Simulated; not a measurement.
**Simulated STM of Al(210)**

What would an STM show on Al(210) at several biases?

Main program and level: unnamed code; plane-wave DFT, PBE-D3(BJ), built-in PAW, in the first sound run; inputs show where later runs differ.

**1. The starting structure**

The cell holds 10 atoms: 10 Al. Cell: a = 4.050 Å, b = 4.960 Å, c = 25.150 Å, α = 90.0°, β = 90.0°, γ = 114.1°. Vacuum lies along c.

**2. Relaxation**

The structure is relaxed first, because levels and dipoles at a surface follow the positions of the outer atoms.

input.yaml reads:

```yaml
crystal:
  lattice:
    - [4.05, 0.0, 0.0]
    - [-2.025, 4.52803765, 0.0]
    - [0.0, 0.0, 25.150467778]
  atoms:
    - { symbol: Al, position: [0.1, 0.2, 0.337965881] }
    - { symbol: Al, position: [0.8, 0.6, 0.373973463] }
    - { symbol: Al, position: [0.5, 0.0, 0.409981045] }
    - { symbol: Al, position: [0.2, 0.4, 0.445988627] }
    - { symbol: Al, position: [0.9, 0.8, 0.481996209] }
    - { symbol: Al, position: [0.6, 0.2, 0.518003791] }
    - { symbol: Al, position: [0.3, 0.6, 0.554011373] }
    - { symbol: Al, position: [0.0, 0.0, 0.590018955] }
    - { symbol: Al, position: [0.7, 0.4, 0.626026537] }
    - { symbol: Al, position: [0.4, 0.8, 0.662034119] }
kpoints:
  mp_grid: { grid: [8, 6, 1] }
hamiltonian:
  xc: pbe
  dispersion: d3bj
scf:
  occupations: { method: fermi_dirac, width: 0.1 }
  convergence: { dr2_threshold: 1.0e-08 }
efield:
  axis: 3
  dipole_correction: true
  ramp_position: 0.97
  ramp_width: 0.06
relax:
  f_tol: 0.015
  max_steps: 90
  constraints: [{ sites: [0, 1, 2] }]
output:
  write_potential: true
  write_density: true
  volumetric_format: npy
```

On the command line:

```sh
$ dft run input.yaml --threads 2 --pin off --max-ram 3072MiB --backend cpu --events-out ev --progress --plain --runs-dir out
```

Numbers of over 12 decimals in the logs are rounded to 6 here.

Output:

```text
Warning: crystal.symmetry: narrowed to the stabiliser of the k-point mesh — unitary ops 2 → 1; excluded 1 operation that carries a point of the 8×6×1 mesh (shift [0, 0, 0]) off the mesh (the run samples exactly the mesh kpoints.mp_grid names, as under crystal.symmetry.detect: false, and its converged state has the mesh's symmetry, not the crystal's; ε∞, the Born charges and the force constants of a linear response (`dielectric:` by the response, `phonons.method: dfpt`) are averaged over those of the crystal's operations that the state keeps within a tolerance, where `mesh_tensors`, `unaveraged_element` or `gamma_mean_max_change_ev_ang2` stands beside them; [rest of the remark cut]
Engine: dft, aarch64-unknown-linux-gnu
Pseudopotentials: kind: paw
Pseudopotential: Al, paw, valence charge 3, recommended cutoff 420 eV (normal), Al.paw
Functional definition: PBE
  parameter kappa = 0.804
  parameter beta = 0.066725
  exchange = pbe_x(kappa = kappa, mu = beta*pi^2/3)
  correlation = pbe_c(beta = beta)
Crystal: 10 atoms, lattice volume = 461.223 Å³
Basis set: ecut = 420 eV, 9049 PW (Γ), exchange–correlation on 60×72×360 points (8 copies of the dense FFT grid, shifted against one another)
Bands: 25, of which v1, the nominal top of the filled ones, is band 15 counted from 1 (14 counted from 0)
Symmetry: 1 space group operations
k-points: 26 of 48 (time reversal used)
Non-local potential: Al, projectors of the file, l = 0: 2, l = 1: 2, l = 2: 1
PAW form: soft (Blöchl's): semilocal exchange-correlation on the pseudo side does not see the compensation charge
PAW one-centre angular grid: Al, 110 points (default); XC on 64 Gauss nodes
Initial density: superposition of atomic densities (neutral atoms: chi_scale 0, normalization atom), corrected by the library's trained network
Initial wavefunctions: pseudopotential atomic-orbital guess
Functional: x = pbe(κ = 0.804, μ = 0.219515), c = pbe(β = 0.066725)
SCF iter   1: F=—  HF=-5375.111959 eV  |F-HF|=—  |Δ(HF+E_count)|=         —  Δρ=1.00e-3  dr2=3.42e-2  ethr=1.77e-3  p=0.000 e·Å  D=3.36e-15 V/Å  ΔV_dip=-0.00 eV  dr2_dipole=2.24e-10  V_vac-E_F(+/−)=4.02/4.02 eV  ⟨swp⟩=10.0  Hψ=4447  notcnv=0  defer=1
efield: sawtooth ramp at fractional position 0.9700 (set: `efield.ramp_position`, or a place that a band, a saddle search or an elastic batch's reference lends), width 0.0600; the density the first Hamiltonian is built on has a dipole p = 0.000 e·Å; the dipole correction subtracts the counter field D = 3.36e-15 V/Å, which shifts the + side's vacuum level by -0.00 eV against the − side's; the planar-averaged density in the ramp window peaks in size at 4.8e-6 e/Å³
preconditioner: auto → LDOS  [metal: Δε(μ)=0.031 eV  Ē_g=6.083 eV  σ=0.100 eV  W_gap=0.08  n_scr=42 (ndim 8)  ℏωp=9.5 eV  f_vac=0.508  D(μ)=4.50/eV (n_scr^D=10)  β→1.0]
SCF iter   2: F=—  HF=-5375.110778 eV  |F-HF|=—  |Δ(HF+E_count)|=   1.18e-3  Δρ=3.60e-4  dr2=1.06e-3  ethr=1.14e-4  p=-0.000 e·Å  D=-3.36e-6 V/Å  ΔV_dip=0.00 eV  dr2_dipole=2.24e-10  V_vac-E_F(+/−)=4.22/4.22 eV  ⟨swp⟩=2.1  Hψ=1126  notcnv=0  defer=2
SCF iter   3: F=—  HF=-5375.111072 eV  |F-HF|=—  |Δ(HF+E_count)|=   2.94e-4  Δρ=8.18e-5  dr2=1.18e-4  ethr=3.52e-6  p=-0.000 e·Å  D=-4.76e-6 V/Å  ΔV_dip=0.00 eV  dr2_dipole=4.16e-10  V_vac-E_F(+/−)=4.23/4.23 eV  ⟨swp⟩=2.3  Hψ=1104  notcnv=0  defer=2
SCF iter   4: F=—  HF=-5375.111079 eV  |F-HF|=—  |Δ(HF+E_count)|=   6.84e-6  Δρ=2.13e-5  dr2=1.06e-5  ethr=3.92e-7  p=0.000 e·Å  D=1.44e-6 V/Å  ΔV_dip=-0.00 eV  dr2_dipole=7.21e-12  V_vac-E_F(+/−)=4.24/4.24 eV  ⟨swp⟩=2.6  Hψ=1088  notcnv=0  defer=2
SCF iter   5: F=—  HF=-5375.111086 eV  |F-HF|=—  |Δ(HF+E_count)|=   7.48e-6  Δρ=6.02e-6  dr2=6.18e-7  ethr=3.52e-8  p=-0.000 e·Å  D=-1.33e-6 V/Å  ΔV_dip=0.00 eV  dr2_dipole=3.10e-11  V_vac-E_F(+/−)=4.24/4.24 eV  ⟨swp⟩=2.5  Hψ=1043  notcnv=0  defer=2
SCF iter   6: F=—  HF=-5375.111065 eV  |F-HF|=—  |Δ(HF+E_count)|=   2.17e-5  Δρ=1.16e-6  dr2=3.28e-8  ethr=2.06e-9  p=0.000 e·Å  D=3.98e-7 V/Å  ΔV_dip=-0.00 eV  dr2_dipole=1.23e-11  V_vac-E_F(+/−)=4.24/4.24 eV  ⟨swp⟩=2.4  Hψ=1044  notcnv=0  defer=2
SCF iter   7: F=-5375.111065 eV  HF=-5375.111065 eV  |F-HF|=2.97e-9  |Δ(HF+E_count)|=   1.67e-8  Δρ=2.69e-7  dr2=8.91e-10  ethr=3.33e-11  p=-0.000 e·Å  D=-1.38e-7 V/Å  ΔV_dip=0.00 eV  dr2_dipole=2.56e-12  V_vac-E_F(+/−)=4.24/4.24 eV  ⟨swp⟩=10.1  Hψ=4341  notcnv=0
SCF 1 converged in 7 iterations: F = -5375.111065 eV  dr2 = 8.91e-10
  greatest PAW one-centre occupation: 0.505 electrons in one spin orbital (limit 2), on the Al atom at site 9 (counted from 0), in its partial waves of l = 0
relax step   1: F+E_penalty+E_count = -5375.11106456 eV  Δ(F+E_penalty+E_count) = +0.000e0 eV  max|allowed force component| = 3.545e-1 eV/Å  Δτ_max = 0.0000 Å  (7 SCF iters, accepted)
Initial density: handed on by an earlier stage of this run
Initial wavefunctions: those handed on with the density
iter 1 solved again at ethr=1.62e-4 eV; its pass at ethr=3.10e-3 eV (dr2=4.85e-2 eV) is discarded
SCF iter   1: F=—  HF=-5375.171150 eV  |F-HF|=—  |Δ(HF+E_count)|=         —  Δρ=1.96e-3  dr2=5.20e-2  ethr=1.62e-4  p=-0.000 e·Å  D=-1.30e-7 V/Å  ΔV_dip=0.00 eV  dr2_dipole=1.12e-3  V_vac-E_F(+/−)=4.27/4.27 eV  ⟨swp⟩=1.9  Hψ=3351  notcnv=0  defer=5
efield: sawtooth ramp at fractional position 0.9700 (set: `efield.ramp_position`, or a place that a band, a saddle search or an elastic batch's reference lends), width 0.0600; the density the first Hamiltonian is built on has a dipole p = -0.000 e·Å; the dipole correction subtracts the counter field D = -1.30e-7 V/Å, which shifts the + side's vacuum level by +0.00 eV against the − side's; the planar-averaged density in the ramp window peaks in size at 8.9e-8 e/Å³
preconditioner: auto → LDOS  [metal: Δε(μ)=0.016 eV  Ē_g=6.138 eV  σ=0.100 eV  W_gap=0.04  n_scr=42 (ndim 8)  ℏωp=9.5 eV  f_vac=0.512  D(μ)=4.11/eV (n_scr^D=10)  β→1.0]
SCF iter   2: F=—  HF=-5375.164276 eV  |F-HF|=—  |Δ(HF+E_count)|=   6.87e-3  Δρ=4.89e-4  dr2=3.16e-3  ethr=1.62e-4  p=0.003 e·Å  D=1.05e-3 V/Å  ΔV_dip=-0.03 eV  dr2_dipole=9.77e-5  V_vac-E_F(+/−)=4.22/4.25 eV  ⟨swp⟩=2.3  Hψ=895  notcnv=0  defer=5
SCF iter   3: F=—  HF=-5375.164350 eV  |F-HF|=—  |Δ(HF+E_count)|=   7.47e-5  Δρ=1.19e-4  dr2=2.62e-4  ethr=1.05e-5  p=0.000 e·Å  D=3.19e-5 V/Å  ΔV_dip=-0.00 eV  dr2_dipole=2.88e-6  V_vac-E_F(+/−)=4.25/4.25 eV  ⟨swp⟩=2.6  Hψ=1045  notcnv=0  defer=5
[...]
preconditioner: auto → LDOS  [metal: Δε(μ)=0.024 eV  Ē_g=6.156 eV  σ=0.100 eV  W_gap=0.06  n_scr=42 (ndim 8)  ℏωp=9.5 eV  f_vac=0.513  D(μ)=3.93/eV (n_scr^D=8)  β→1.0]
SCF iter   2: F=—  HF=-5375.177988 eV  |F-HF|=—  |Δ(HF+E_count)|=   8.94e-3  Δρ=4.16e-4  dr2=2.55e-3  ethr=1.63e-4  p=0.002 e·Å  D=9.62e-4 V/Å  ΔV_dip=-0.02 eV  dr2_dipole=4.60e-4  V_vac-E_F(+/−)=4.23/4.25 eV  ⟨swp⟩=1.8  Hψ=1063  notcnv=0  defer=4
SCF iter   3: F=—  HF=-5375.178298 eV  |F-HF|=—  |Δ(HF+E_count)|=   3.10e-4  Δρ=9.63e-5  dr2=1.12e-4  ethr=8.50e-6  p=0.002 e·Å  D=6.40e-4 V/Å  ΔV_dip=-0.02 eV  dr2_dipole=9.90e-6  V_vac-E_F(+/−)=4.24/4.25 eV  ⟨swp⟩=2.3  Hψ=1026  notcnv=0  defer=4
SCF iter   4: F=—  HF=-5375.178317 eV  |F-HF|=—  |Δ(HF+E_count)|=   1.90e-5  Δρ=2.83e-5  dr2=7.65e-6  ethr=3.73e-7  p=0.002 e·Å  D=6.84e-4 V/Å  ΔV_dip=-0.02 eV  dr2_dipole=2.29e-9  V_vac-E_F(+/−)=4.23/4.25 eV  ⟨swp⟩=2.5  Hψ=1143  notcnv=0  defer=4
SCF iter   5: F=—  HF=-5375.178323 eV  |F-HF|=—  |Δ(HF+E_count)|=   6.44e-6  Δρ=6.89e-6  dr2=4.94e-7  ethr=2.55e-8  p=0.002 e·Å  D=6.91e-4 V/Å  ΔV_dip=-0.02 eV  dr2_dipole=6.65e-8  V_vac-E_F(+/−)=4.23/4.25 eV  ⟨swp⟩=2.4  Hψ=1075  notcnv=0  defer=4
SCF iter   6: F=—  HF=-5375.178324 eV  |F-HF|=—  |Δ(HF+E_count)|=   3.11e-7  Δρ=1.63e-6  dr2=2.27e-8  ethr=1.65e-9  p=0.002 e·Å  D=6.88e-4 V/Å  ΔV_dip=-0.02 eV  dr2_dipole=8.13e-11  V_vac-E_F(+/−)=4.23/4.25 eV  ⟨swp⟩=2.3  Hψ=1059  notcnv=0  defer=4
SCF iter   7: F=-5375.178324 eV  HF=-5375.178324 eV  |F-HF|=6.25e-9  |Δ(HF+E_count)|=   3.06e-8  Δρ=4.58e-7  dr2=2.78e-9  ethr=3.33e-11  p=0.002 e·Å  D=6.87e-4 V/Å  ΔV_dip=-0.02 eV  dr2_dipole=3.35e-10  V_vac-E_F(+/−)=4.23/4.25 eV  ⟨swp⟩=9.7  Hψ=4238  notcnv=0
SCF 3 converged in 7 iterations: F = -5375.178324 eV  dr2 = 2.78e-9
relax step   3: F+E_penalty+E_count = -5375.17832359 eV  Δ(F+E_penalty+E_count) = -1.399e-2 eV  max|allowed force component| = 3.733e-2 eV/Å  Δτ_max = 0.1864 Å  (7 SCF iters, accepted)
[...]
relax step   4: F+E_penalty+E_count = -5375.17926645 eV  Δ(F+E_penalty+E_count) = -9.429e-4 eV  max|allowed force component| = 1.570e-2 eV/Å  Δτ_max = 0.0239 Å  (6 SCF iters, accepted)
SCF iter   1: F=—  HF=-5375.179389 eV  |F-HF|=—  |Δ(HF+E_count)|=         —  Δρ=1.11e-4  dr2=1.48e-4  ethr=5.02e-6  p=0.001 e·Å  D=5.04e-4 V/Å  ΔV_dip=-0.01 eV  dr2_dipole=7.98e-6  V_vac-E_F(+/−)=4.23/4.25 eV  ⟨swp⟩=2.0  Hψ=1710  notcnv=0  defer=5
efield: sawtooth ramp at fractional position 0.9700 (set: `efield.ramp_position`, or a place that a band, a saddle search or an elastic batch's reference lends), width 0.0600; the density the first Hamiltonian is built on has a dipole p = 0.001 e·Å; the dipole correction subtracts the counter field D = 5.04e-4 V/Å, which shifts the + side's vacuum level by -0.01 eV against the − side's; the planar-averaged density in the ramp window peaks in size at 1.7e-7 e/Å³
preconditioner: auto → LDOS  [metal: Δε(μ)=0.025 eV  Ē_g=6.150 eV  σ=0.100 eV  W_gap=0.06  n_scr=42 (ndim 8)  ℏωp=9.5 eV  f_vac=0.513  D(μ)=3.91/eV (n_scr^D=8)  β→1.0]
SCF iter   2: F=—  HF=-5375.179358 eV  |F-HF|=—  |Δ(HF+E_count)|=   3.07e-5  Δρ=2.98e-5  dr2=1.71e-5  ethr=4.94e-7  p=0.001 e·Å  D=5.03e-4 V/Å  ΔV_dip=-0.01 eV  dr2_dipole=2.44e-6  V_vac-E_F(+/−)=4.24/4.25 eV  ⟨swp⟩=2.4  Hψ=1242  notcnv=0  defer=5
SCF iter   3: F=—  HF=-5375.179366 eV  |F-HF|=—  |Δ(HF+E_count)|=   8.22e-6  Δρ=5.52e-6  dr2=3.90e-7  ethr=5.70e-8  p=0.001 e·Å  D=5.15e-4 V/Å  ΔV_dip=-0.01 eV  dr2_dipole=1.31e-11  V_vac-E_F(+/−)=4.23/4.25 eV  ⟨swp⟩=2.3  Hψ=1022  notcnv=0  defer=5
SCF iter   4: F=—  HF=-5375.179343 eV  |F-HF|=—  |Δ(HF+E_count)|=   2.32e-5  Δρ=1.37e-6  dr2=1.54e-8  ethr=1.30e-9  p=0.001 e·Å  D=5.10e-4 V/Å  ΔV_dip=-0.01 eV  dr2_dipole=1.63e-9  V_vac-E_F(+/−)=4.23/4.25 eV  ⟨swp⟩=2.3  Hψ=1170  notcnv=0  defer=5
SCF iter   5: F=-5375.179343 eV  HF=-5375.179343 eV  |F-HF|=3.94e-9  |Δ(HF+E_count)|=   4.00e-8  Δρ=2.98e-7  dr2=6.80e-10  ethr=3.33e-11  p=0.001 e·Å  D=5.13e-4 V/Å  ΔV_dip=-0.01 eV  dr2_dipole=7.17e-11  V_vac-E_F(+/−)=4.23/4.25 eV  ⟨swp⟩=9.3  Hψ=4074  notcnv=0
SCF 5 converged in 5 iterations: F = -5375.179343 eV  dr2 = 6.80e-10
relax step   5: F+E_penalty+E_count = -5375.17934292 eV  Δ(F+E_penalty+E_count) = -7.647e-5 eV  max|allowed force component| = 1.648e-3 eV/Å  Δτ_max = 0.0092 Å  (5 SCF iters, accepted)
NSCF: frozen V_eff on 26 k-points
the band table was solved once a step of the walk had ended and its energy, with any forces and stress, was formed, with the checks that follow a solve (4369 applications of the Hamiltonian). They found nothing against the state; the energy, forces and stress were not computed again (output.eigenvalues in the input reference)
SCF converged after 5 iterations
Free energy (F): -5375.179343 eV
Harris-Foulkes:  -5375.179343 eV  (|F-HF|=3.94e-9)
Internal energy: -5375.046068 eV  (E = F + TS)
E sigma→0 (E₀):  -5375.112706 eV
Entropy (-TS):   -0.133275 eV (-13.327 meV/atom)
Fermi energy:    0.178538 eV
Dipole field:    D = 0.000505 V/Å  (p = 0.001287 e·Å, saw-weighted, corrected)
Work function:   Φ+ = 4.2349 eV   Φ− = 4.2476 eV
Levels:          The Fermi level and band energies are counted from a zero that moves with the ramp; work functions are not
--- Per-component energies (eV) ---
  E_band       = -118.507152
  E_kinetic    = 216.932386
  E_local      = -7515.951403  (includes V_loc(G=0)·N_el)
  E_nonlocal   = 105.313999
  E_hartree    = 3696.246249
  E_xc         = -390.846028
  E_vxc        = -280.763796  (∫ρ·V_xc dr)
  E_paw        = -4673.203602  (= ΣΔE_a)
  E_vpaw       = -36.530986  (= ΣTr[D̂ρ^β])
  E_aug_tail   = -0.000021  (compensation charges beyond the density's cutoff)
  E_efield     = 0.000000  (sawtooth field / dipole correction)
  E_vefield    = 0.000813  (∫n·V_field dr)
  E_ewald      = 3188.951530
  E_disp       = -2.489178  (pairwise vdW)
  E_smearing   = -0.133275  (= −TS)
  E_closure    = -0.000000  (closes the sum)
  Σ components = -5375.179343   (vs F -5375.179343, Δ=0.00e0)
--- Forces (eV/Å), atoms counted from 1 ---
  atom   1  Al    -0.01707146     0.09109515     0.29383823
  atom   2  Al     0.00666041     0.01865079    -0.25325207
  atom   3  Al     0.00955959    -0.11022847    -0.03960268
  atom   4  Al     0.00006255     0.00028923    -0.00100892
  atom   5  Al     0.00007648     0.00070033     0.00127916
  atom   6  Al     0.00009213    -0.00164836     0.00112784
  atom   7  Al    -0.00000275     0.00134562    -0.00157706
  atom   8  Al     0.00027898     0.00011326    -0.00028949
  atom   9  Al     0.00016513    -0.00108779     0.00109967
  atom  10  Al     0.00017877     0.00076951    -0.00161261
  max |Σ_I F_I| component: 2.08e-6 eV/Å
--- Band table (eV; the first three rows and the last of 26) ---
  k-point 0: bands = [... 11 lower, -0.8000, -0.5809, -0.1790, 0.2534, 0.3706, 0.5603, 0.7432, 1.4280, ... 6 higher]
  k-point 1: bands = [... 11 lower, -0.5984, -0.4029, -0.1619, 0.4154, 0.4640, 0.9266, 1.0192, 1.7195, ... 6 higher]
  k-point 2: bands = [... 11 lower, -0.8897, -0.3546, 0.2902, 0.5546, 0.7799, 1.7858, 1.9328, 2.0928, ... 6 higher]
  k-point 25: bands = [... 11 lower, -2.6987, -1.5824, -1.0629, -0.5726, -0.1022, 0.5357, 1.1222, 1.4487, ... 6 higher]
--- Relaxed structure (5 steps of the walk, 5 accepted, 0 SCFs on fresh bases) ---
  F+E_penalty+E_count = -5375.17934292 eV   max|allowed force component| = 1.648e-3 eV/Å
  atoms:
    - { symbol: Al, position: [0.1, 0.2, 0.337965881] }
    - { symbol: Al, position: [0.8, 0.6, 0.373973463] }
    - { symbol: Al, position: [0.5, 0.0, 0.409981045] }
    - { symbol: Al, position: [0.196244, 0.391766, 0.444787] }
    - { symbol: Al, position: [0.890552, 0.778901, 0.480485] }
    - { symbol: Al, position: [0.586614, 0.170605, 0.516114] }
    - { symbol: Al, position: [0.279063, 0.554349, 0.550007] }
    - { symbol: Al, position: [-0.020339, -0.046016, 0.586228] }
    - { symbol: Al, position: [0.673973, 0.342455, 0.625938] }
    - { symbol: Al, position: [0.372016, 0.735598, 0.653209] }
```

Elapsed: 64 s, on 2 threads of Arm Neoverse V1, shared host; peak memory 0.67 GiB; 2.1 min of CPU time.

Relaxation path:

```
step  energy less that of the first step (eV)  largest force component (eV/Å)
   1                                   0.0000                          0.3545
   2                                  -0.0533                          0.0898
   3                                  -0.0673                          0.0373
   4                                  -0.0682                          0.0157
   5                                  -0.0683                          0.0016
```

The atoms that moved most (Å):

```csv
atom,dx,dy,dz,length
Al10,0.017,-0.292,-0.222,0.367
Al9,0.011,-0.261,-0.002,0.261
Al7,0.008,-0.207,-0.101,0.230
Al8,0.011,-0.208,-0.095,0.229
Al6,0.005,-0.133,-0.048,0.141
Al5,0.004,-0.096,-0.038,0.103
Al4,0.001,-0.037,-0.030,0.048
```

Numbers from this step:

```
energy at zero smearing   : -5375.1127 eV
work function, upper face : 4.235 eV
dipole along the normal   : 0.001287 e·Å
```

The relaxation took 5 steps and lowered the energy by 0.068 eV; the largest force on the free atoms ends at 0.0016 eV/Å.

The work function of the upper face is 4.23 eV.

[end of part 1 of 3]

[Logs are printed without paths, hosts, clocks, repeated set-up lines and the standing remarks that a program may print on its own settings, such as how far it seeks lower states.]

[Hosts, paths, dates, database ids (printed as entryN), source tags and the programs' standing remarks are cut or masked in the printed files.]
